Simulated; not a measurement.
# Al chain started as a dimerised line: one chain at several levels of theory

Aim: how far do the period, the moment and the conductance of the Al chain started as a dimerised line depend on the functional, the datasets and spin-orbit coupling, and at what cost?

Program: an electronic-structure code. Level of theory: DFT PBE, plane waves, PAW; relaxation of a chain's period, in the first sound run; inputs show where later runs differ. Results are calculated unless marked as measured.

This is a report of a sequence of runs, with most program output left out.

## 1. The structure

The cell holds 2 atoms: 2 Al. Cell: a = 7.500 Å, b = 7.500 Å, c = 4.598 Å, α = 90.0°, β = 90.0°, γ = 90.0°. Vacuum lies along a and b. The structure's axis is c.

## 2. Relaxation of atoms and period, level PBE, cutoff 420 eV

Band widths follow the bond lengths, so the chain is relaxed first. The atoms and the third cell vector are free; the box across stays fixed as vacuum. Moments are seeded so that a magnetic state can form if it lies lower. A Fermi-Dirac smearing is set since the result may be a metal. The pressure printed is a third of the stress's trace over the whole box, vacuum included; only the stress along the axis is relaxed.

File input.yaml:

```yaml
crystal:
  lattice:
    - [7.5, 0.0, 0.0]
    - [0.0, 7.5, 0.0]
    - [0.0, 0.0, 4.598]
  atoms:
    - { symbol: Al, position: [0.5, 0.5, 0.0], spin: 0.5 }
    - { symbol: Al, position: [0.5, 0.5, 0.45], spin: 0.5 }
magnetization:
  spin_polarized: true
kpoints:
  mp_grid: { grid: [1, 1, 18] }
scf:
  occupations: { method: fermi_dirac, width: 0.05 }
hamiltonian:
  xc: pbe
relax:
  cell: { fix: [a, b, alpha, beta, gamma] }
  max_steps: 60
```

Started as:

```sh
$ dft run input.yaml --threads 4 --pin off --max-ram 8192MiB --backend cpu --events-out ev --progress --plain --runs-dir out
```

Wall time 13 s (4 threads of Arm Neoverse V2, shared host); peak memory 0.44 GiB.

The steps of the relaxation:

```csv
step,energy less that of the first step (eV),largest force component (eV/Å),pressure (GPa),volume (Å³)
1,0.0000,5.9920,2.09,258.64
2,-0.7671,0.1881,0.73,264.76
3,-0.7974,0.1252,0.39,268.55
4,-0.8053,0.0002,0.13,271.83
5*,-0.8065,0.0002,0.14,271.83
```

Relaxation steps marked * repeat the geometry before them on a plane-wave basis chosen anew for their cell, so energy and pressure can jump there.

Forces are held to the 16 operations that the run works with; a distortion that breaks them can't arise in this run.

```csv
cell as run,before,after,change
c (Å),4.598,4.833,+5.1 %
```

The atoms that moved most (Å, along periodic axes as changes of fractional coordinates times the final cell, across vacuum about the mean position):

```csv
atom,dx,dy,dz,length
Al1,0.000,0.000,-0.121,0.121
Al2,0.000,0.000,0.121,0.121
```

The relaxed structure:

```xyz
2
Lattice="7.5000 0.0000 0.0000 0.0000 7.5000 0.0000 0.0000 0.0000 4.8325" Properties=species:S:1:pos:R:3
Al    3.7500    3.7500   -0.1208
Al    3.7500    3.7500    2.2955
```

Numbers from this step:

| Property | Result |
| --- | --- |
| energy at zero smearing | -1071.1237 eV |
| cell length along the wire | 4.833 Å |

The cell's length comes to 4.833 Å with no moment. The two atoms stand evenly on a line, so the true period is half of it.

## 3. Bands of the perfect wire, level PBE, cutoff 420 eV

This step: DFT PBE, plane waves, PAW; channels and complex bands of a perfect chain.

At the relaxed period the Bloch states of the perfect chain are found at each energy: those that move forward count the open channels, and those that decay describe how a disturbance dies away inside the wire itself. An energy step of 0.035 eV is under the 0.039 eV that the program asks for its thermal average at 300 K.

File input.yaml:

```yaml
crystal:
  lattice:
    - [7.5, 0.0, 0.0]
    - [0.0, 7.5, 0.0]
    - [0.0, 0.0, 4.8325315297]
  atoms:
    - { symbol: Al, position: [0.5, 0.5, 0.974998629] }
    - { symbol: Al, position: [0.5, 0.5, 0.475001371] }
kpoints:
  mp_grid: { grid: [1, 1, 17] }
  band_path: { path: ["Γ", Z], npoints: 60 }
scf:
  occupations: { method: fermi_dirac, width: 0.05 }
hamiltonian:
  xc: pbe
output:
  transmission:
    e_range: [-2, 2]
    de: 0.035
    kmesh: [1, 1]
    reduced_basis: true
    leads: [[0, 0]]
  dos: { projected: true, e_range: [-6, 4] }
  write_potential: true
  write_density: true
  volumetric_format: npy
  elf: true
```

Run time: 15 s. Hardware: 4 threads; peak memory 0.41 GiB.

Numbers from this step:

| Item | Value |
| --- | --- |
| energy at zero smearing | -1071.1235 eV |
| channels at the energy nearest the Fermi level, one spin | 2 |
| conductance of the lead as this run defines it | 2.000 G₀ |
| band gap | 0 eV |

Table of open channels of the lead, one spin by energy, zero at the Fermi level:

```csv
energy (eV),"open channels of the lead, one spin"
-2.000,1
-1.790,1
-1.615,1
-1.405,1
-1.195,0
-0.985,0
-0.810,0
-0.600,0
-0.390,0
-0.215,2
-0.005,2
0.205,2
0.415,2
0.590,2
0.800,3
1.010,3
1.185,3
1.395,3
1.605,3
1.815,3
```

The slowest values at each energy, most degenerate partners merged, listed up to 1.5 1/Å. The Im kz of the slowest decaying states by energy, zero at the Fermi level:

```csv
energy (eV),decay 1 (Å⁻¹),decay 2 (Å⁻¹),decay 3 (Å⁻¹),decay 4 (Å⁻¹)
-2.000,0.676,1.12,1.25,1.37
-1.790,0.630,1.10,1.23,1.35
-1.615,0.590,1.08,1.21,1.34
-1.405,0.538,1.05,1.19,1.32
-1.195,0.0507,0.479,1.02,1.17
-0.985,0.0845,0.413,0.996,1.14
-0.810,0.0998,0.348,0.973,1.12
-0.600,0.111,0.250,0.944,1.10
-0.390,0.0559,0.115,0.915,1.07
-0.215,0.116,0.889,1.05,1.19
-0.005,0.111,0.858,1.02,1.17
0.205,0.102,0.825,0.996,1.14
0.415,0.0859,0.791,0.968,1.12
0.590,0.0641,0.761,0.944,1.10
0.800,0.724,0.914,1.07,1.19
1.010,0.684,0.883,1.05,1.17
1.185,0.649,0.857,1.03,1.15
1.395,0.605,0.824,0.998,1.12
1.605,0.557,0.790,0.970,1.10
1.815,0.504,0.754,0.941,1.07
```

The electronic bands at the labelled points (eV, zero at the Fermi level):

```csv
point,band 1,band 2,band 3,band 4,band 5,band 6,band 7
Γ,-6.40,-1.29,-0.38,-0.38,0.77,2.76,3.98
halfway,-6.01,-3.03,0.00,0.00,2.99,2.99,3.01
Z,-4.86,-4.86,1.12,1.12,1.12,1.12,4.21
```

Valence density in the ca plane at fractional y = 0.500, with atoms of Al within 0.2 Å of it. It is the smooth field of the valence electrons, not physical close to the nuclei.

Values in e/Å³, 21 rows by 14 columns, each cell a mean:
```
0.00 0.00 0.00 0.00 0.00 0.00 0.00 0.00 0.00 0.00 0.00 0.00 0.00 0.00
0.00 0.00 0.00 0.00 0.00 0.00 0.00 0.00 0.00 0.00 0.00 0.00 0.00 0.00
0.00 0.00 0.00 0.00 0.00 0.00 0.00 0.00 0.00 0.00 0.00 0.00 0.00 0.00
0.01 0.01 0.01 0.01 0.01 0.01 0.01 0.01 0.01 0.01 0.01 0.01 0.01 0.01
0.02 0.02 0.02 0.02 0.02 0.02 0.02 0.02 0.02 0.02 0.02 0.02 0.02 0.02
0.04 0.04 0.04 0.04 0.04 0.04 0.04 0.04 0.04 0.04 0.04 0.04 0.04 0.04
0.08 0.08 0.08 0.08 0.08 0.08 0.08 0.08 0.08 0.08 0.08 0.08 0.08 0.08
0.14 0.15 0.16 0.16 0.16 0.15 0.14 0.14 0.15 0.16 0.16 0.16 0.15 0.14
0.13 0.20 0.25 0.26 0.25 0.18 0.13 0.13 0.19 0.25 0.26 0.25 0.19 0.12
0.09 0.19 0.32 0.35 0.31 0.16 0.08 0.09 0.18 0.32 0.35 0.30 0.17 0.08
0.08 0.18 0.33 0.38 0.32 0.15 0.08 0.08 0.17 0.34 0.38 0.31 0.16 0.08
0.11 0.20 0.29 0.31 0.28 0.18 0.10 0.11 0.19 0.29 0.31 0.28 0.18 0.10
0.14 0.18 0.20 0.20 0.20 0.17 0.14 0.15 0.18 0.20 0.20 0.20 0.17 0.14
0.11 0.11 0.11 0.11 0.11 0.11 0.11 0.11 0.11 0.11 0.11 0.11 0.11 0.11
0.06 0.05 0.05 0.05 0.05 0.05 0.06 0.06 0.05 0.05 0.05 0.05 0.05 0.06
0.02 0.02 0.02 0.02 0.02 0.02 0.02 0.02 0.02 0.02 0.02 0.02 0.02 0.02
0.01 0.01 0.01 0.01 0.01 0.01 0.01 0.01 0.01 0.01 0.01 0.01 0.01 0.01
0.00 0.00 0.00 0.00 0.00 0.00 0.00 0.00 0.00 0.00 0.00 0.00 0.00 0.00
0.00 0.00 0.00 0.00 0.00 0.00 0.00 0.00 0.00 0.00 0.00 0.00 0.00 0.00
0.00 0.00 0.00 0.00 0.00 0.00 0.00 0.00 0.00 0.00 0.00 0.00 0.00 0.00
0.00 0.00 0.00 0.00 0.00 0.00 0.00 0.00 0.00 0.00 0.00 0.00 0.00 0.00
```
Columns run along c (4.8 Å), rows up along a (7.5 Å). Atoms in or near the plane, at fractional coordinates: Al at (0.97, 0.50), Al at (0.47, 0.50).

Electrostatic potential energy in the ca plane at fractional y = 0.500, with atoms of Al within 0.2 Å of it. With pseudopotentials it is smooth inside the atoms' cores, unlike the true potential.

Values in eV, 21 rows by 14 columns, each cell a mean:
```
  2   2   2   2   2   2   2   2   2   2   2   2   2   2
  2   2   2   2   2   2   2   2   2   2   2   2   2   2
  1   2   2   2   2   2   1   1   2   2   2   2   2   1
  1   1   1   1   1   1   1   1   1   1   1   1   1   1
  1   1   1   1   1   1   1   1   1   1   1   1   1   1
  0   0   1   1   1   0   0   0   0   1   1   1   0   0
 -3  -2  -1   0  -1  -2  -3  -3  -2  -1   0  -1  -2  -3
-12  -8  -3  -2  -4  -8 -12 -12  -8  -3  -2  -4  -8 -12
-20 -17  -8  -5  -9 -18 -20 -19 -17  -8  -5 -10 -18 -20
-12 -19 -14  -8 -15 -18 -11 -12 -19 -14  -8 -15 -18 -11
 -9 -18 -15  -9 -17 -17  -8  -9 -18 -15  -9 -16 -17  -8
-17 -19 -11  -6 -12 -20 -17 -17 -19 -11  -6 -12 -20 -17
-17 -12  -5  -3  -6 -13 -17 -17 -12  -5  -3  -6 -13 -17
 -6  -4  -2  -1  -2  -4  -6  -6  -4  -2  -1  -2  -4  -6
 -1  -1   0   0   0  -1  -1  -1  -1   0   0   0  -1  -1
  1   1   1   1   1   1   1   1   1   1   1   1   1   1
  1   1   1   1   1   1   1   1   1   1   1   1   1   1
  1   1   2   2   1   1   1   1   1   2   2   1   1   1
  2   2   2   2   2   2   2   2   2   2   2   2   2   2
  2   2   2   2   2   2   2   2   2   2   2   2   2   2
  2   2   2   2   2   2   2   2   2   2   2   2   2   2
```
Columns run along c (4.8 Å; values clipped at the 3rd and 97th percentile), rows up along a (7.5 Å). Atoms in or near the plane, at fractional coordinates: Al at (0.97, 0.50), Al at (0.47, 0.50).

ELF in the ca plane at fractional y = 0.500, with atoms of Al within 0.2 Å of it. It is the smooth field of the valence electrons, not physical close to the nuclei.

Ten even steps from '0' (0.00) to '9' (0.94), each cell a mean:
```
00000000000000
00000000000000
11111111111111
22222222222222
34444333344433
55666555566655
67787766778776
68898766889876
27999623699962
24999222399932
43999254399825
15999411599941
57999755799974
67888766788876
66777666677766
44555444455544
23333322333332
11111111111111
00000000000000
00000000000000
00000000000000
```
Columns run along c (4.8 Å), rows up along a (7.5 Å). Atoms in or near the plane, at fractional coordinates: Al at (0.97, 0.50), Al at (0.47, 0.50).

By hand: the program gives 2.7549 × 10^14 S/m² over the cell's cross-section of 56.25 Å² = 5.625 × 10^-19 m², so one cell conducts 1.550 × 10^-4 S. Divided by G0 = 2e²/h = 7.748 × 10^-5 S this is 2.00 G0, a resistance of 6.45 kΩ.

At the computed energy nearest the Fermi level there are 2 channels a spin, and the thermal average gives 2.00 G₀.

## 4. The relaxed wire

This step: DFT LDA, plane waves, PAW; relaxation of a chain's period.

The relaxation is repeated under another functional. LDA has no gradient terms and tends to overbind, so it marks the short end of the likely bond lengths.

File input.yaml:

```yaml
crystal:
  lattice:
    - [7.5, 0.0, 0.0]
    - [0.0, 7.5, 0.0]
    - [0.0, 0.0, 4.598]
  atoms:
    - { symbol: Al, position: [0.5, 0.5, 0.0], spin: 0.5 }
    - { symbol: Al, position: [0.5, 0.5, 0.45], spin: 0.5 }
magnetization:
  spin_polarized: true
kpoints:
  mp_grid: { grid: [1, 1, 18] }
scf:
  occupations: { method: fermi_dirac, width: 0.05 }
hamiltonian:
  xc: lda
relax:
  cell: { fix: [a, b, alpha, beta, gamma] }
  max_steps: 60
```

Elapsed: 8.9 s, on 4 threads; peak memory 0.39 GiB.

The steps of the relaxation:

```csv
step,energy less that of the first step (eV),largest force component (eV/Å),pressure (GPa),volume (Å³)
1,0.0000,5.7844,1.82,258.64
2,-0.6942,0.1679,0.70,262.46
3,-0.7210,0.1455,0.37,266.10
4,-0.7274,0.0005,0.13,268.93
5*,-0.7283,0.0005,0.14,268.93
```

Relaxation steps marked * repeat the geometry before them on a plane-wave basis chosen anew for their cell, so energy and pressure can jump there.

Forces are held to the 16 operations that the run works with; a distortion that breaks them can't arise in this run.

```csv
cell as run,before,after,change
c (Å),4.598,4.781,+4.0 %
```

The atoms that moved most (Å, along periodic axes as changes of fractional coordinates times the final cell, across vacuum about the mean position):

```csv
atom,dx,dy,dz,length
Al1,0.000,0.000,-0.120,0.120
Al2,0.000,0.000,0.120,0.120
```

The relaxed structure:

```
Al
1.0
     7.50000    0.00000    0.00000
     0.00000    7.50000    0.00000
     0.00000    0.00000    4.78097
Al
2
Direct
  0.50000 0.50000 0.97500
  0.50000 0.50000 0.47500
```

The cell's length comes to 4.781 Å, -1.1 % against the first run, with no moment. The two atoms stand evenly on a line, so the true period is half of it.

## 5. Bands of the perfect wire, level LDA, cutoff 420 eV

This step: DFT LDA, plane waves, PAW; channels and complex bands of a perfect chain.

The channels are counted again under LDA, at the period that it gave.

File input.yaml:

```yaml
crystal:
  lattice:
    - [7.5, 0.0, 0.0]
    - [0.0, 7.5, 0.0]
    - [0.0, 0.0, 4.7809748616]
  atoms:
    - { symbol: Al, position: [0.5, 0.5, 0.975003192] }
    - { symbol: Al, position: [0.5, 0.5, 0.474996808] }
kpoints:
  mp_grid: { grid: [1, 1, 17] }
  band_path: { path: ["Γ", Z], npoints: 60 }
scf:
  occupations: { method: fermi_dirac, width: 0.05 }
hamiltonian:
  xc: lda
output:
  transmission:
    e_range: [-2, 2]
    de: 0.035
    kmesh: [1, 1]
    reduced_basis: true
    leads: [[0, 0]]
  dos: { projected: true, e_range: [-6, 4] }
```

Wall time 15 s (4 threads); peak memory 0.4 GiB.

The open channels of the lead, one spin by energy, zero at the Fermi level:

```csv
energy (eV),"open channels of the lead, one spin"
-2.000,1
-1.895,1
-1.790,1
-1.685,1
-1.615,1
-1.510,1
-1.405,1
-1.300,1
-1.195,0
-1.090,0
-0.985,0
-0.915,0
-0.810,0
-0.705,0
-0.600,0
-0.495,0
-0.390,0
-0.285,2
-0.215,2
-0.110,2
-0.005,2
0.100,2
0.205,2
0.310,2
0.415,2
0.485,2
0.590,2
0.695,2
0.800,2
0.905,3
1.010,3
1.115,3
1.185,3
1.290,3
1.395,3
1.500,3
1.605,3
1.710,3
1.815,3
1.885,3
```

At the computed energy nearest the Fermi level there are 2 channels a spin, and the thermal average gives 2.00 G₀.

## 6. Relaxation of atoms and period

This step: DFT PBEsol, plane waves, PAW; relaxation of a chain's period.

The relaxation is repeated under another functional. PBEsol weakens PBE's gradient terms and usually lands between LDA and PBE.

File input.yaml:

```yaml
crystal:
  lattice:
    - [7.5, 0.0, 0.0]
    - [0.0, 7.5, 0.0]
    - [0.0, 0.0, 4.598]
  atoms:
    - { symbol: Al, position: [0.5, 0.5, 0.0], spin: 0.5 }
    - { symbol: Al, position: [0.5, 0.5, 0.45], spin: 0.5 }
magnetization:
  spin_polarized: true
kpoints:
  mp_grid: { grid: [1, 1, 18] }
scf:
  occupations: { method: fermi_dirac, width: 0.05 }
hamiltonian:
  xc: pbesol
relax:
  cell: { fix: [a, b, alpha, beta, gamma] }
  max_steps: 60
```

Elapsed: 12 s, on 4 threads; peak memory 0.44 GiB.

The steps of the relaxation:

```csv
step,energy less that of the first step (eV),largest force component (eV/Å),pressure (GPa),volume (Å³)
1,0.0000,5.9433,2.01,258.64
2,-0.7459,0.1707,0.72,264.07
3,-0.7752,0.1290,0.38,267.82
4,-0.7826,0.0003,0.13,270.95
5*,-0.7837,0.0003,0.13,270.95
```

Relaxation steps marked * repeat the geometry before them on a plane-wave basis chosen anew for their cell, so energy and pressure can jump there.

Forces are held to the 16 operations that the run works with; a distortion that breaks them can't arise in this run.

```csv
cell as run,before,after,change
c (Å),4.598,4.817,+4.8 %
```

The atoms that moved most (Å, along periodic axes as changes of fractional coordinates times the final cell, across vacuum about the mean position):

```csv
atom,dx,dy,dz,length
Al1,0.000,0.000,-0.120,0.120
Al2,0.000,0.000,0.120,0.120
```

Final coordinates:

```
Al
1.0
     7.50000    0.00000    0.00000
     0.00000    7.50000    0.00000
     0.00000    0.00000    4.81697
Al
2
Direct
  0.50000 0.50000 0.97500
  0.50000 0.50000 0.47500
```

The cell's length comes to 4.817 Å, -0.3 % against the first run, with no moment. The two atoms stand evenly on a line, so the true period is half of it.

## 7. The perfect wire, level PBEsol, cutoff 420 eV

This step: DFT PBEsol, plane waves, PAW; channels and complex bands of a perfect chain.

The channels are counted again under PBEsol, at the period that it gave.

File input.yaml:

```yaml
crystal:
  lattice:
    - [7.5, 0.0, 0.0]
    - [0.0, 7.5, 0.0]
    - [0.0, 0.0, 4.8169739919]
  atoms:
    - { symbol: Al, position: [0.5, 0.5, 0.975001794] }
    - { symbol: Al, position: [0.5, 0.5, 0.474998206] }
kpoints:
  mp_grid: { grid: [1, 1, 17] }
  band_path: { path: ["Γ", Z], npoints: 60 }
scf:
  occupations: { method: fermi_dirac, width: 0.05 }
hamiltonian:
  xc: pbesol
output:
  transmission:
    e_range: [-2, 2]
    de: 0.035
    kmesh: [1, 1]
    reduced_basis: true
    leads: [[0, 0]]
  dos: { projected: true, e_range: [-6, 4] }
```

The job ended after 14 s (4 threads; peak memory 0.4 GiB; 33 s of CPU time).

At the computed energy nearest the Fermi level there are 2 channels a spin, and the thermal average gives 2.00 G₀.

## 8. Relaxing the period, cutoff 500 eV

This step: DFT r2SCAN, plane waves, PAW; relaxation of a chain's period.

The relaxation is repeated under another functional. r2SCAN also reads the kinetic-energy density; it often gives larger moments and wider gaps than PBE, at a higher cost. Against the first PBE run of this kind, the cutoff is 500 eV against 420.

File input.yaml:

```yaml
crystal:
  lattice:
    - [7.5, 0.0, 0.0]
    - [0.0, 7.5, 0.0]
    - [0.0, 0.0, 4.598]
  atoms:
    - { symbol: Al, position: [0.5, 0.5, 0.0], spin: 0.5 }
    - { symbol: Al, position: [0.5, 0.5, 0.45], spin: 0.5 }
magnetization:
  spin_polarized: true
kpoints:
  mp_grid: { grid: [1, 1, 18] }
scf:
  occupations: { method: fermi_dirac, width: 0.05 }
hamiltonian:
  xc: r2scan
relax:
  cell: { fix: [a, b, alpha, beta, gamma] }
  max_steps: 60
```

The job ended after 67 s (4 threads; peak memory 1.1 GiB).

Step by step:

```csv
step,energy less that of the first step (eV),largest force component (eV/Å),pressure (GPa),volume (Å³)
1,0.0000,5.0463,2.29,258.64
2,-0.6640,0.8076,0.50,269.10
3,-0.6958,0.4050,0.26,271.42
4,-0.7072,0.0381,0.26,273.45
5,-0.7123,0.1167,0.21,275.84
6,-0.7147,0.1231,0.08,279.34
7,-0.7158,0.0058,0.10,278.61
8*,-0.7158,0.0058,0.10,278.61
```

Relaxation steps marked * repeat the geometry before them on a plane-wave basis chosen anew for their cell, so energy and pressure can jump there.

Forces are held to the 16 operations that the run works with; a distortion that breaks them can't arise in this run.

```csv
cell as run,before,after,change
c (Å),4.598,4.953,+7.7 %
```

The atoms that moved most (Å, along periodic axes as changes of fractional coordinates times the final cell, across vacuum about the mean position):

```csv
atom,dx,dy,dz,length
Al1,0.000,0.000,-0.123,0.123
Al2,0.000,0.000,0.123,0.123
```

The relaxed structure:

```
Al
1.0
     7.50000    0.00000    0.00000
     0.00000    7.50000    0.00000
     0.00000    0.00000    4.95298
Al
2
Direct
  0.50000 0.50000 0.97507
  0.50000 0.50000 0.47493
```

The cell's length comes to 4.953 Å, +2.5 % against the first run, with an absolute moment of 2.09 μB a cell. The two atoms stand evenly on a line, so the true period is half of it.

## 9. The wire at its relaxed period, level r2SCAN, cutoff 500 eV

This step: DFT r2SCAN, plane waves, PAW; channels and complex bands of a perfect chain.

The channels are counted again under r2SCAN, at the period that it gave. Its window is narrower, to save time.

File input.yaml:

```yaml
crystal:
  lattice:
    - [7.5, 0.0, 0.0]
    - [0.0, 7.5, 0.0]
    - [0.0, 0.0, 4.9529838993]
  atoms:
    - { symbol: Al, position: [0.5, 0.5, 0.975071851], spin: 0.2 }
    - { symbol: Al, position: [0.5, 0.5, 0.474928149], spin: 0.2 }
magnetization:
  spin_polarized: true
kpoints:
  mp_grid: { grid: [1, 1, 17] }
  band_path: { path: ["Γ", Z], npoints: 60 }
scf:
  occupations: { method: fermi_dirac, width: 0.05 }
hamiltonian:
  xc: r2scan
output:
  transmission:
    e_range: [-0.7, 0.7]
    de: 0.035
    kmesh: [1, 1]
    reduced_basis: true
    leads: [[0, 0]]
  dos: { projected: true, e_range: [-6, 4] }
```

The job ended after 41 s (4 threads; peak memory 0.95 GiB; 1.9 min of CPU time).

At the computed energy nearest the Fermi level there are 2 spin-up and 2 spin-down channels, and the thermal average gives 2.00 G₀. The absolute moment is 0.00 μB here against 2.09 μB at the end of the relaxation, so the two runs did not end in the same magnetic state.

## 10. Side by side

Times are for 4 threads of Arm Neoverse V2, shared host. The runs compared:

```csv
no.,level,conductance of the lead as this run defines it (G₀),time,memory (GiB)
1,PBE,2.000,15 s,0.41
2,LDA,2.000,15 s,0.4
3,PBEsol,2.000,14 s,0.4
4,r2SCAN,2.000,41 s,0.95
```

[end of part 1 of 2]

[Logs are printed without paths, hosts, clocks, repeated set-up lines and the standing remarks that a program may print on its own settings, such as how far it seeks lower states.]

[Hosts, paths, dates, database ids (printed as entryN), source tags and the programs' standing remarks are cut or masked in the printed files.]
